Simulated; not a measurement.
# 1T-TiSe2 monolayer: dipole of the cell against applied field, fitted and tested on a withheld row

System: 1T-TiSe2 monolayer, 2 Se and 1 Ti in the cell. Cell as run: a = 3.480, b = 3.480, c = 21.133 Å, angles 90.0, 90.0, 120.0°, 3 atoms. From the study “1T-TiSe2 monolayer in a perpendicular field”.

Method: plane-wave DFT, PBE-D3(BJ), built-in PAW (set soft_1); response to a field along the normal, atoms held; PAW set soft_1. The program's warnings: xc potential rough in thin density. There is no gap over 0.03 eV, with or without the field. The main runs have no spin polarisation; a magnetic state could lie lower and would change these results. The field series itself is without spin-orbit coupling.

Computed values, one withheld:

```tsv
applied field (V/Å)	dipole of the cell (e·Å)
-0.3	-0.0933
-0.1	?
0	0.0000
0.1	0.0311
0.5	0.1556
```

**Question.** What dipole of the cell should the row at applied field = -0.1 V/Å hold? Fit a suitable law to the other rows.

**Law.** In a weak field the induced dipole is proportional to the field, so the points should lie on a straight line whose intercept is the permanent dipole. In symbols, p = c0 + c1 F, with dipole of the cell in e·Å.

**Fit.** Least squares on 4 rows: the means are 0.075 for F and 0.02335 for the value; the sums about the means are Sxx = 0.3275 and Sxy = 0.101895. So c1 = Sxy/Sxx = 0.31113 and c0 = 0.02335 − c1 × 0.075 = 1.5267e-5.

```tsv
applied field (V/Å)	computed	fit	computed − fit
-0.3	-0.0933	-0.09332	0.00002
0	0.0000	0.00002	-0.00002
0.1	0.0311	0.03113	-0.00003
0.5	0.1556	0.15558	0.00002
```

The slope, 0.311 e Å²/V, is the response of the cell; times 14.40 eV Å it is a polarisability volume α of 4.48 Å³. Over the cell's area of 10.49 Å², 4πα/A = 5.37 Å, which in a slab model is d (1 − 1/ε).

**Prediction.** At applied field = -0.1 V/Å the law predicts -0.03110 e·Å. The computed value is -0.0311 e·Å, within one unit of its last digit of the prediction. The row lies between fitted rows, so this is an interpolation. The miss is of the size of the rounding of the printed values.

Wall times in the study that this comes from, which may hold more runs than are used here (PBE-D3(BJ), TiSe2, 3 atoms, k-mesh 18×18×1, cutoff 420 eV), all on 4 threads of Arm Neoverse V1, shared host:

| run | runs | wall time |
| --- | --- | --- |
| SCF, bands and DOS | 2 | 17 to 18 s each |
| SCF and bands | 3 | 10 to 11 s each |

[Logs are printed without paths, hosts, clocks, repeated set-up lines and the standing remarks that a program may print on its own settings, such as how far it seeks lower states.]

[Hosts, paths, dates, database ids (printed as entryN), source tags and the programs' standing remarks are cut or masked in the printed files.]

[Maps of the electrostatic potential energy from the program leave out the sawtooth potential of an applied field or a dipole correction, so their vacuum need not be flat; planar profiles and work functions include it.]
